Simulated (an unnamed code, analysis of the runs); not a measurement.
# From contact to tunnelling in a linear Ru chain

Aim: how does the conductance of a linear Ru chain fall as one bond is opened?

Main program and level: unnamed code; DFT LDA, plane waves, PAW; relaxation of a chain's period, in the first sound run; inputs show where later runs differ.

**1. Set-up**

The cell holds 1 atom: 1 Ru. Cell: a = 7.500 Å, b = 7.500 Å, c = 2.716 Å, α = 90.0°, β = 90.0°, γ = 90.0°. Vacuum lies along a and b. The structure's axis is c.

**2. Relaxing the period**

Band widths follow the bond lengths, so the chain is relaxed first. The atoms and the third cell vector are free; the box across stays fixed as vacuum. Moments are seeded so that a magnetic state can form if it lies lower. A Fermi-Dirac smearing is set since the result may be a metal. The pressure printed is a third of the stress's trace over the whole box, vacuum included; only the stress along the axis is relaxed.

input.yaml

```yaml
crystal:
  lattice:
    - [7.5, 0.0, 0.0]
    - [0.0, 7.5, 0.0]
    - [0.0, 0.0, 2.7156]
  atoms:
    - { symbol: Ru, position: [0.5, 0.5, 0.0], spin: 2.0 }
magnetization:
  spin_polarized: true
kpoints:
  mp_grid: { grid: [1, 1, 30] }
scf:
  occupations: { method: fermi_dirac, width: 0.05 }
hamiltonian:
  xc: lda
relax:
  cell: { fix: [a, b, alpha, beta, gamma] }
  max_steps: 60
```

Run with:

```sh
$ dft run input.yaml --threads 4 --pin off --max-ram 8192MiB --backend cpu --events-out ev --progress --plain --runs-dir out
```

Planned after this: the wire at its relaxed period; transmission between the leads, stretch of the bond -0.2 Å; the open system, stretch of the bond 0.3 Å; conductance and thermopower from T(E); transmission, stretch of the bond 0.7 Å; transmission, stretch of the bond 1.2 Å; transmission between the leads, stretch of the bond 1.8 Å; landauer integrals; the open system, stretch of the bond 2.5 Å; the open system, stretch of the bond 3.3 Å; transmission between the leads, stretch of the bond 4.2 Å; side by side; the trend. Settings of the main run: stretch of the bond -0.2 Å, cutoff 420 eV, 1×1×5 k-mesh, smearing width 0.05 eV.

What does the calculation give for the conductance, bond stretched by -0.2 Å; conductance, bond stretched by 4.2 Å; and mean slope of −ln G over the 4 widest gaps?

The conductance falls from 5.79 G₀ to 0.0166 G₀ as the bond goes from -0.2 to 4.2 Å of stretch. The fit over the 4 widest gaps begins near contact or bends, so its slope of 1.65 per Å is a mean and no vacuum decay constant. The other bonds were kept at the relaxed length, so the jump to contact of a real chain is absent.

- conductance, bond stretched by -0.2 Å: 5.79 G₀
- conductance, bond stretched by 0.3 Å: 5.38 G₀
- conductance, bond stretched by 0.7 Å: 3.26 G₀
- conductance, bond stretched by 1.2 Å: 1.53 G₀
- conductance, bond stretched by 1.8 Å: 0.847 G₀
- conductance, bond stretched by 2.5 Å: 0.385 G₀
- conductance, bond stretched by 3.3 Å: 0.102 G₀
- conductance, bond stretched by 4.2 Å: 0.0166 G₀
- mean slope of −ln G over the 4 widest gaps: 1.65 per Å, one decade in 1.39 Å

Transport is coherent and elastic here: the atoms are frozen, so scattering by vibrations plays no part. In 4 runs the program finds the step of the lead's Hamiltonian too large, so longer leads may change the transmission. A junction with open d shells ran without spin, and none was tried there; atoms at the junction may want a moment. The lead's cell of one atom keeps the chain straight and evenly spaced; a zigzag or dimerised form may lie lower.

Wall times in the study that this comes from, which may hold more runs than are used here (unnamed code, Ru, cutoff 420 eV), all on 4 threads of Intel Xeon 6975P-C (Granite Rapids), shared host:

| run | level | atoms | k-mesh | runs | wall time |
| --- | --- | --- | --- | --- | --- |
| cell relaxation | LDA, spin-polarised | 1 | 1×1×30 | 1 | 6.1 s |
| SCF and transmission | LDA | 1 | 1×1×38 | 1 | 3.8 s |
| SCF, transmission and DOS | LDA | 12 | 1×1×5 | 8 | 19 to 24 s each |

[Logs are printed without paths, hosts, clocks, repeated set-up lines and the standing remarks that a program may print on its own settings, such as how far it seeks lower states.]

[Hosts, paths, dates, database ids (printed as entryN), source tags and the programs' standing remarks are cut or masked in the printed files.]
